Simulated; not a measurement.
# Photoemission of amorphous In2O3

How wide do site differences make the core lines of amorphous In2O3? Spin–orbit coupling is left out of the bands throughout.

Calculated with an electronic-structure code; DFT, LDA, plane-wave PAW, scalar-relativistic; PAW set soft_1.

Most raw output is cut from this account.

### Step 1. The structure

The cell holds 30 atoms: 12 In and 18 O. Cell: a = 7.561 Å, b = 7.561 Å, c = 7.561 Å, α = 90.0°, β = 90.0°, γ = 90.0°. How the cell was made: glass; density 6.4 g/cm³; hottest run set to 3000 K; random start, relaxed, three short dynamics runs, relaxed.

### Step 2. Relaxation

Random starting positions are first pushed apart, with loose settings.

input.yaml

```yaml
crystal:
  lattice:
    - [7.5607904869, 0.0, 0.0]
    - [0.0, 7.5607904869, 0.0]
    - [0.0, 0.0, 7.5607904869]
  atoms:
    - { symbol: In, position: [0.8050029237, 0.8079407897, 0.515325561] }
    - { symbol: In, position: [0.2858013801, 0.0539307024, 0.3833688808] }
    - { symbol: In, position: [0.4349475522, 0.9741861933, 0.8976776081] }
    - { symbol: In, position: [0.8442310376, 0.3924046643, 0.4930230187] }
    - { symbol: In, position: [0.8954482394, 0.872195468, 0.0185172177] }
    - { symbol: In, position: [0.2355164573, 0.3197846543, 0.7998795261] }
    - { symbol: In, position: [0.5070681389, 0.5063850014, 0.2361941284] }
    - { symbol: In, position: [0.8449268015, 0.3678807389, 0.9510229812] }
[... 18 atom lines left out ...]
    - { symbol: O, position: [0.8003923842, 0.0859342343, 0.0504987636] }
    - { symbol: O, position: [0.259646331, 0.78733558, 0.9106805996] }
    - { symbol: O, position: [0.3399179232, 0.9472799028, 0.6479334499] }
    - { symbol: O, position: [0.8652773178, 0.9855318093, 0.3134239443] }
kpoints:
  mp_grid: { grid: [1, 1, 1] }
scf:
  occupations: { method: fermi_dirac, width: 0.1 }
  n_extra_bands: 21
hamiltonian:
  xc: lda
  pseudopotentials: { kind: paw, paw: { folder: soft_1 }, xc_functional: pbe }
output:
  forces: true
basis:
  ecutwfc: 320
relax:
  f_tol: 0.2
  max_steps: 25
```

Run with:

```
dft run input.yaml --threads 8 --pin off --max-ram 23552MiB --backend cpu --events-out ev --progress --plain --runs-dir out
```

Run time: 17 s. Hardware: 8 threads of INTEL XEON PLATINUM 8581C at 2.10GHz (Emerald Rapids), shared host; peak memory 0.47 GiB.

The run stopped without converging, so none of its numbers is a property of the system.

The program's message: “Error: geometry relaxation did not converge after 25 steps: max|allowed force component| = 3.56e-1 eV/Å (threshold 2.0e-1). Raise `relax.max_steps` over both its present limit and 25, loosen `relax.f_ …”

### Step 3. Dynamics at 3000 K

A short run with the thermostat set to 3000 K, starting from rest and too brief to equilibrate, lets the random network rearrange; the cutoff and mesh are cut down, since only a plausible structure is wanted. It starts from the last accepted geometry of the run before, which hadn't met its force target.

input.yaml

```yaml
crystal:
  lattice:
    - [7.5607904869, 0.0, 0.0]
    - [0.0, 7.5607904869, 0.0]
    - [0.0, 0.0, 7.5607904869]
  atoms:
    - { symbol: In, position: [0.72988823, 0.91482432, 0.51647999] }
    - { symbol: In, position: [0.32069173, 0.14099412, 0.47142584] }
    - { symbol: In, position: [0.37994149, 0.96800884, 0.94605875] }
    - { symbol: In, position: [0.85887051, 0.34055407, 0.42281902] }
    - { symbol: In, position: [1.01511211, 0.93622962, 0.17493515] }
    - { symbol: In, position: [0.29393315, 0.44513216, 0.77250692] }
    - { symbol: In, position: [0.51704594, 0.54077097, 0.24434707] }
    - { symbol: In, position: [0.91534503, 0.48136065, 0.9868074] }
[... 18 atom lines left out ...]
    - { symbol: O, position: [0.90354402, 0.16007017, -0.03553782] }
    - { symbol: O, position: [0.1311843, 0.88333489, 0.92080107] }
    - { symbol: O, position: [0.10447267, 0.9289571, 0.46370733] }
    - { symbol: O, position: [0.80486611, 1.07958963, 0.3076755] }
kpoints:
  mp_grid: { grid: [1, 1, 1] }
scf:
  occupations: { method: fermi_dirac, width: 0.1 }
  n_extra_bands: 21
hamiltonian:
  xc: lda
  pseudopotentials: { kind: paw, paw: { folder: soft_1 }, xc_functional: pbe }
output:
  forces: true
basis:
  ecutwfc: 320
md:
  timestep: 1.5
  n_steps: 495
  ensemble: nvt_langevin
  temperature: 3000
  seed: 0
```

Elapsed: 5.2 min, on 8 threads; peak memory 0.5 GiB; 30 min of CPU time.

Rows from the run:

| time (fs) | T (K) | potential (meV/atom) |
| --- | --- | --- |
| 0.0 | 0 | 0.0 |
| 49.5 | 1088 | 107.7 |
| 99.0 | 2269 | 121.0 |
| 148.5 | 2694 | 133.8 |
| 198.0 | 2911 | 52.1 |
| 247.5 | 3226 | 111.7 |
| 297.0 | 3877 | 84.0 |
| 346.5 | 3601 | 72.5 |
| 396.0 | 3601 | 38.8 |
| 445.5 | 3134 | 40.6 |
| 495.0 | 2507 | 163.3 |
| 544.5 | 2965 | 40.7 |
| 594.0 | 2639 | 58.9 |
| 643.5 | 3059 | 7.2 |
| 693.0 | 3606 | -17.8 |
| 742.5 | 4294 | 2.9 |

Mean square displacement at the end: In 1.4 Å², O 3.5 Å².

Positions (Å) and forces (eV/Å) at 742.5 fs:

```xyz
30
Lattice="7.561 0.000 0.000 0.000 7.561 0.000 0.000 0.000 7.561" Properties=species:S:1:pos:R:3:forces:R:3 pbc="T T T"
In    5.958    7.088    3.722    1.393   -1.570    0.633
In    3.793    2.170    3.139   -0.202    0.253   -0.590
In    3.179    7.621    5.448    3.024   -3.724    2.627
In    6.652    3.001    2.208    1.148    3.409   -0.863
In    8.500    8.158    2.371    0.618   -0.376   -0.251
In    0.719    3.597    5.119    0.606    1.010   -1.537
In    4.022    5.270    0.563    1.400   -2.276    0.584
In    7.625    5.518    7.360    3.667    1.257   -1.284
In    2.568    5.380    3.303   -1.440    1.066   -4.470
In    4.946    3.893    5.442    0.008    1.548   -1.776
In    0.949    0.804    6.062   -5.301    2.354    3.074
In    5.428    1.489   -0.051   -0.653   -1.533    0.005
O     4.758    4.038    2.531   -2.046   -0.485    1.045
O     6.384    1.715    5.638    1.143   -3.131    1.211
O     1.273    2.960    2.588   -0.854   -1.001    0.484
O     3.949    7.454    3.614   -0.268   -1.654   -1.108
O     0.802    3.065   -0.544   -0.529    0.164   -0.087
O     2.132    5.521    1.137   -0.859   -0.052    1.755
O     3.934    1.937    5.227    2.636    1.493    0.853
O     6.552   -1.994    5.326   -1.863   -1.100    0.325
O     6.369    2.906    4.257    0.863    1.359   -0.560
O     6.077    5.026    0.714   -0.690   -0.531    2.089
O     2.701    4.709   -2.515    1.723   -2.324    1.664
O     3.871    7.145    0.052    0.798    3.633   -2.608
O     2.093    1.592    4.576   -3.448    0.490   -2.097
O     4.630    3.401   -0.269   -0.679   -0.934    1.403
O     7.933    0.379    0.428   -0.870   -0.641   -0.044
O     1.269    6.449    5.521    0.555    1.316    1.465
O     0.259    6.212    3.210    0.096    2.298   -1.380
O     5.594    8.802    2.172    0.023   -0.316   -0.560
```

From the last frames. Table of pair distribution g(r) by r; read off at these points:

| r (Å) | O–O | O–In | In–In |
| --- | --- | --- | --- |
| 0.03 | 0 | 0 | 0 |
| 0.23 | 0 | 0 | 0 |
| 0.36 | 0 | 0 | 0 |
| 0.56 | 0 | 0 | 0 |
| 0.76 | 0 | 0 | 0 |
| 0.96 | 0 | 0 | 0 |
| 1.09 | 0 | 0 | 0 |
| 1.29 | 0 | 0 | 0 |
| 1.49 | 0 | 0 | 0 |
| 1.69 | 0 | 0 | 0 |
| 1.82 | 0.485 | 0.273 | 0 |
| 2.02 | 0.197 | 2.59 | 0 |
| 2.22 | 0.0817 | 2.88 | 0 |
| 2.35 | 0.873 | 1.36 | 0 |
| 2.55 | 1.36 | 1.25 | 0 |
| 2.68 | 1.40 | 0.964 | 0 |
| 2.75 | 0.585 | 0.918 | 0 |
| 2.94 | 1.67 | 0.972 | 0.625 |
| 3.01 | 2.04 | 0.232 | 1.20 |
| 3.08 | 1.14 | 0.0636 | 3.15 |
| 3.27 | 1.53 | 0.617 | 1.85 |
| 3.34 | 1.80 | 0.593 | 3.40 |
| 3.47 | 1.40 | 1.20 | 0.898 |
| 3.54 | 1.73 | 0.696 | 0.504 |
| 3.61 | 1.70 | 1.04 | 1.04 |
| 3.74 | 1.49 | 0.323 | 1.29 |
| 3.80 | 0.970 | 0.520 | 1.56 |
| 4.00 | 0.952 | 0.958 | 0.451 |
| 4.20 | 0.546 | 1.02 | 0.716 |
| 4.33 | 0.748 | 1.62 | 1.54 |
| 4.53 | 0.664 | 0.732 | 0.703 |
| 4.73 | 0.592 | 1.44 | 1.49 |
| 4.93 | 0.611 | 0.991 | 0.594 |
| 5.06 | 0.658 | 0.846 | 0.951 |
| 5.26 | 1.20 | 0.859 | 0.359 |

Beyond half the shortest lattice vector, 3.8 Å, g(r) counts periodic images.

This step gave:

* free energy: -75454.5257 eV
* energy at zero smearing: -75454.3694 eV
* smearing term TS: 0.3126 eV
* Fermi energy: 8.057 eV
* gap by band count: 0.1294 eV
* symmetry operations: 1

### Step 4. Dynamics at 1650 K

A short run with the thermostat set to 1650 K, starting from rest and too brief to equilibrate, lets it settle further; the cutoff and mesh are cut down, since only a plausible structure is wanted.

input.yaml

```yaml
crystal:
  lattice:
    - [7.5607904869, 0.0, 0.0]
    - [0.0, 7.5607904869, 0.0]
    - [0.0, 0.0, 7.5607904869]
  atoms:
    - { symbol: In, position: [0.7880350786, 0.937503879, 0.4922606468] }
    - { symbol: In, position: [0.5016185912, 0.287012594, 0.4151255942] }
    - { symbol: In, position: [0.4204728061, 1.0079150306, 0.7206119848] }
    - { symbol: In, position: [0.8798116276, 0.396894913, 0.2920392489] }
    - { symbol: In, position: [1.1242300827, 1.0789313485, 0.3135398991] }
    - { symbol: In, position: [0.0950689002, 0.4756787738, 0.6770965782] }
    - { symbol: In, position: [0.5319217137, 0.6970154926, 0.0744339522] }
    - { symbol: In, position: [1.0084865179, 0.7297779801, 0.9733814041] }
[... 18 atom lines left out ...]
    - { symbol: O, position: [1.0492703859, 0.0501355814, 0.0565993814] }
    - { symbol: O, position: [0.1678804375, 0.852911658, 0.730270388] }
    - { symbol: O, position: [0.0342907753, 0.8215929079, 0.4246171644] }
    - { symbol: O, position: [0.7398698397, 1.164119588, 0.2872533733] }
kpoints:
  mp_grid: { grid: [1, 1, 1] }
scf:
  occupations: { method: fermi_dirac, width: 0.1 }
  n_extra_bands: 21
hamiltonian:
  xc: lda
  pseudopotentials: { kind: paw, paw: { folder: soft_1 }, xc_functional: pbe }
output:
  forces: true
basis:
  ecutwfc: 320
md:
  timestep: 1.5
  n_steps: 396
  ensemble: nvt_langevin
  temperature: 1650
  seed: 0
```

The job ended after 3.4 min (8 threads; peak memory 0.5 GiB; 20 min of CPU time).

Rows from the run:

| time (fs) | T (K) | potential (meV/atom) |
| --- | --- | --- |
| 0.0 | 0 | 0.0 |
| 39.0 | 1986 | -192.0 |
| 79.5 | 1562 | -215.6 |
| 118.5 | 1786 | -181.2 |
| 159.0 | 2258 | -290.0 |
| 198.0 | 1759 | -283.0 |
| 237.0 | 1732 | -268.5 |
| 277.5 | 1819 | -273.3 |
| 316.5 | 2551 | -299.0 |
| 357.0 | 2120 | -282.6 |
| 396.0 | 1706 | -228.3 |
| 435.0 | 1878 | -282.3 |
| 475.5 | 1867 | -353.7 |
| 514.5 | 1637 | -305.0 |
| 555.0 | 1237 | -290.0 |
| 594.0 | 1474 | -327.8 |

Mean square displacement at the end: In 1.2 Å², O 1.3 Å².

Positions (Å) and forces (eV/Å) at 594.0 fs:

```xyz
30
Lattice="7.561 0.000 0.000 0.000 7.561 0.000 0.000 0.000 7.561" Properties=species:S:1:pos:R:3:forces:R:3 pbc="T T T"
In    6.638    7.321    4.367    0.298    0.199   -0.110
In    4.098    2.104    3.286    0.151    1.841   -0.432
In    2.978    7.780    5.222   -1.752   -2.033   -1.513
In    6.073    4.666    2.121   -0.272   -1.444   -2.759
In    7.944    9.347    2.285   -0.762   -0.843    1.046
In    1.455    3.953    4.227    1.035    1.287   -3.529
In    3.902    5.290   -0.877   -0.809    0.132   -0.262
In    8.323    6.786    7.682    1.568   -0.720    1.215
In    3.289    6.108    2.698   -1.071    0.254    0.196
In    6.481    4.554    5.970    1.113   -0.748   -1.583
In    1.596    2.239    6.739    0.593    0.047   -0.795
In    5.428    0.793   -0.098    2.212    0.626    1.668
O     3.545    4.007    2.662    0.303    0.847    0.570
O     7.286    1.800    4.524   -1.705    0.780    1.001
O     0.500    3.855    2.221    0.349   -0.450    1.045
O     4.412    7.705    3.644    0.787   -1.424    0.207
O     1.003    4.167   -1.427   -0.830   -0.260    1.684
O     2.929    5.897    0.723   -1.713    0.996   -0.968
O     5.973    2.177    5.348    1.261    0.428   -1.121
O     5.456   -0.826    6.080    0.011   -0.534    0.359
O     6.464    5.298    3.935    0.484    0.122    2.475
O     6.689    6.808    1.287   -1.595   -0.902    0.350
O     2.805    5.695   -2.807    0.582   -0.750    1.121
O     3.505    8.551   -0.565   -1.597    1.234    0.462
O     2.464    2.116    4.459   -1.007    0.770    1.595
O     5.411    4.112   -0.001   -0.571    0.242    0.777
O     7.856    1.312    0.330   -0.630    0.334   -0.252
O     0.770    7.450    5.772    0.936   -0.365    0.080
O     1.545    7.531    2.860   -0.270    0.592   -0.485
O     5.532    9.784    2.014    2.902   -0.260   -2.043
```

From the last frames. Pair distribution g(r) against r; read off at these points:

| r (Å) | O–O | O–In | In–In |
| --- | --- | --- | --- |
| 0.03 | 0 | 0 | 0 |
| 0.17 | 0 | 0 | 0 |
| 0.30 | 0 | 0 | 0 |
| 0.43 | 0 | 0 | 0 |
| 0.63 | 0 | 0 | 0 |
| 0.76 | 0 | 0 | 0 |
| 0.89 | 0 | 0 | 0 |
| 1.03 | 0 | 0 | 0 |
| 1.16 | 0 | 0 | 0 |
| 1.29 | 0 | 0 | 0 |
| 1.42 | 0.595 | 0 | 0 |
| 1.55 | 0.332 | 0 | 0 |
| 1.75 | 0 | 0 | 0 |
| 1.89 | 0 | 0.508 | 0 |
| 2.02 | 0 | 5.10 | 0 |
| 2.15 | 0 | 4.43 | 0 |
| 2.28 | 0 | 2.31 | 0 |
| 2.41 | 0 | 2.06 | 0 |
| 2.55 | 0.495 | 0.510 | 0 |
| 2.75 | 2.71 | 0.639 | 0.958 |
| 2.88 | 1.79 | 0.581 | 0.872 |
| 3.01 | 2.97 | 0.398 | 2.19 |
| 3.14 | 1.38 | 0.518 | 1.74 |
| 3.27 | 1.76 | 0.449 | 1.35 |
| 3.34 | 1.98 | 0.323 | 2.43 |
| 3.41 | 1.73 | 0.622 | 1.48 |
| 3.54 | 0.865 | 0.576 | 0.793 |
| 3.61 | 1.23 | 1.02 | 2.08 |
| 3.74 | 0.746 | 0.754 | 2.00 |
| 3.87 | 0.509 | 0.844 | 1.51 |
| 4.00 | 1.08 | 1.18 | 1.13 |
| 4.07 | 1.19 | 0.782 | 0.436 |
| 4.13 | 0.727 | 1.30 | 2.06 |
| 4.27 | 0.837 | 1.07 | 0.694 |
| 4.40 | 0.767 | 1.17 | 0.0933 |
| 4.53 | 0.391 | 1.49 | 0.571 |
| 4.66 | 0.996 | 1.40 | 0.830 |
| 4.86 | 0.933 | 1.06 | 0.382 |
| 4.99 | 0.643 | 1.30 | 0.796 |
| 5.13 | 0.961 | 1.12 | 0.549 |
| 5.26 | 1.13 | 1.15 | 0.783 |

Beyond half the shortest lattice vector, 3.8 Å, g(r) counts periodic images.

Numbers from this step:

- free energy: -75464.3586 eV
- energy at zero smearing: -75464.3584 eV
- Fermi energy: 8.678 eV
- gap by band count: 1.930 eV

### Step 5. Dynamics at 300 K

A short run with the thermostat set to 300 K, starting from rest and too brief to equilibrate, lets it settle further; the cutoff and mesh are cut down, since only a plausible structure is wanted.

input.yaml

```yaml
crystal:
  lattice:
    - [7.5607904869, 0.0, 0.0]
    - [0.0, 7.5607904869, 0.0]
    - [0.0, 0.0, 7.5607904869]
  atoms:
    - { symbol: In, position: [0.8779270733, 0.9683491652, 0.5776296373] }
    - { symbol: In, position: [0.5419773956, 0.2783148426, 0.4345981657] }
    - { symbol: In, position: [0.3938352407, 1.0290286694, 0.6906498334] }
    - { symbol: In, position: [0.8032480125, 0.6171934548, 0.2804810004] }
    - { symbol: In, position: [1.0507454271, 1.2361829821, 0.3022506421] }
    - { symbol: In, position: [0.1924459151, 0.5228662464, 0.5591012887] }
    - { symbol: In, position: [0.5160671534, 0.6996439826, -0.1159688821] }
    - { symbol: In, position: [1.1007489783, 0.8975466547, 1.0160739764] }
[... 18 atom lines left out ...]
    - { symbol: O, position: [1.039032404, 0.1735258358, 0.0436233352] }
    - { symbol: O, position: [0.1018176261, 0.9853903617, 0.7633742655] }
    - { symbol: O, position: [0.2043713124, 0.9960178172, 0.3783019031] }
    - { symbol: O, position: [0.7316279842, 1.2940648432, 0.2664266046] }
kpoints:
  mp_grid: { grid: [1, 1, 1] }
scf:
  occupations: { method: fermi_dirac, width: 0.1 }
  n_extra_bands: 21
hamiltonian:
  xc: lda
  pseudopotentials: { kind: paw, paw: { folder: soft_1 }, xc_functional: pbe }
output:
  forces: true
basis:
  ecutwfc: 320
md:
  timestep: 1.5
  n_steps: 264
  ensemble: nvt_langevin
  temperature: 300
  seed: 0
```

Run time: 1.8 min. Hardware: 8 threads; peak memory 0.49 GiB.

Rows from the run:

| time (fs) | T (K) | potential (meV/atom) |
| --- | --- | --- |
| 0.0 | 0 | 0.0 |
| 27.0 | 604 | -87.9 |
| 52.5 | 676 | -126.1 |
| 79.5 | 424 | -104.8 |
| 105.0 | 606 | -134.9 |
| 132.0 | 466 | -132.7 |
| 159.0 | 472 | -138.2 |
| 184.5 | 444 | -144.7 |
| 211.5 | 397 | -151.9 |
| 237.0 | 339 | -152.5 |
| 264.0 | 355 | -151.4 |
| 291.0 | 361 | -156.3 |
| 316.5 | 362 | -153.9 |
| 343.5 | 365 | -154.7 |
| 369.0 | 320 | -156.0 |
| 396.0 | 286 | -151.9 |

Mean square displacement at the end: In 0.17 Å², O 0.14 Å².

Positions (Å) and forces (eV/Å) at 396.0 fs:

```xyz
30
Lattice="7.561 0.000 0.000 0.000 7.561 0.000 0.000 0.000 7.561" Properties=species:S:1:pos:R:3:forces:R:3 pbc="T T T"
In    6.701    7.324    4.583   -0.300   -0.192   -0.648
In    4.595    2.581    3.287   -1.521    0.561    0.837
In    2.633    8.175    4.703   -0.412   -0.730    0.907
In    6.359    4.816    1.725   -0.005   -0.190    0.569
In    7.844    9.477    2.318    0.567   -0.610    0.020
In    1.524    4.477    4.132    0.301    0.385   -0.714
In    3.883    5.899   -1.007    0.338   -0.371    0.817
In    8.426    7.134    7.824    1.229   -0.118   -0.809
In    3.447    6.443    2.617    0.317    0.013   -0.562
In    6.667    4.143    5.989   -0.014    1.536    1.194
In    2.144    2.532    6.801   -0.203    0.059    0.306
In    5.539    0.816    0.172   -0.177    0.669    0.232
O     4.506    4.679    2.681    0.325   -0.651    0.124
O     7.207    1.916    4.469   -1.116    0.372    0.290
O     0.867    3.860    2.273   -0.727    0.903   -0.380
O     4.579    7.960    3.635    0.313    0.167   -0.037
O     1.175    4.168   -1.486   -0.549   -0.229    1.928
O     2.698    6.163    0.683   -0.350    0.127   -0.242
O     5.926    2.590    4.963    0.787   -1.874   -1.096
O     5.727   -0.681    6.297   -0.641    0.126    0.721
O     6.984    5.254    4.289    0.287    0.399   -1.048
O     6.704    6.934    1.405   -0.123   -0.299    0.266
O     2.967    6.009   -2.849   -0.281   -0.718   -0.567
O     3.504    8.528   -0.729    0.359    0.208    0.250
O     2.788    2.693    4.593    0.558    0.590   -0.495
O     5.240    4.383   -0.113    0.219    0.236   -0.657
O     8.040    1.680    0.242    0.111   -0.204   -0.152
O     0.882    7.458    5.722    0.687    0.147    0.443
O     1.793    8.006    2.809   -0.549   -0.095   -0.613
O     5.822    9.860    1.729    0.569   -0.219   -0.886
```

From the last frames. The pair distribution g(r) by r; read off at these points:

| r (Å) | O–O | O–In | In–In |
| --- | --- | --- | --- |
| 0.03 | 0 | 0 | 0 |
| 0.23 | 0 | 0 | 0 |
| 0.36 | 0 | 0 | 0 |
| 0.56 | 0 | 0 | 0 |
| 0.76 | 0 | 0 | 0 |
| 0.96 | 0 | 0 | 0 |
| 1.09 | 0 | 0 | 0 |
| 1.29 | 0 | 0 | 0 |
| 1.49 | 0.362 | 0 | 0 |
| 1.69 | 0 | 0 | 0 |
| 1.82 | 0 | 0 | 0 |
| 2.02 | 0 | 3.92 | 0 |
| 2.22 | 0 | 5.45 | 0 |
| 2.35 | 0 | 1.20 | 0 |
| 2.55 | 0 | 0.0927 | 0 |
| 2.75 | 2.02 | 0.319 | 0 |
| 2.81 | 2.64 | 0.190 | 0.913 |
| 2.94 | 2.73 | 0.868 | 0.208 |
| 3.08 | 2.59 | 0.223 | 0.763 |
| 3.27 | 2.06 | 0.701 | 0.589 |
| 3.47 | 0.499 | 0.748 | 2.47 |
| 3.61 | 1.39 | 0.625 | 1.81 |
| 3.80 | 0.693 | 0.561 | 1.19 |
| 4.00 | 1.08 | 1.16 | 0.845 |
| 4.20 | 0.546 | 0.886 | 0.409 |
| 4.33 | 0.705 | 0.913 | 0.529 |
| 4.53 | 0.801 | 0.938 | 0.220 |
| 4.73 | 0.663 | 1.59 | 1.37 |
| 4.93 | 0.925 | 1.91 | 0.594 |
| 5.06 | 0.955 | 1.14 | 0 |
| 5.26 | 1.31 | 0.859 | 0.392 |

Beyond half the shortest lattice vector, 3.8 Å, g(r) counts periodic images.

This step gave:

| Item | Value |
| --- | --- |
| free energy | -75468.9141 eV |
| Fermi energy | 8.709 eV |
| gap by band count | 2.390 eV |

(Continued in part 2 of 2.)

[Logs are printed without paths, hosts, clocks, repeated set-up lines and the standing remarks that a program may print on its own settings, such as how far it seeks lower states.]

[Hosts, paths, dates, database ids (printed as entryN), source tags and the programs' standing remarks are cut or masked in the printed files.]

[Maps of the electrostatic potential energy from the program leave out the sawtooth potential of an applied field or a dipole correction, so their vacuum need not be flat; work functions include it.]
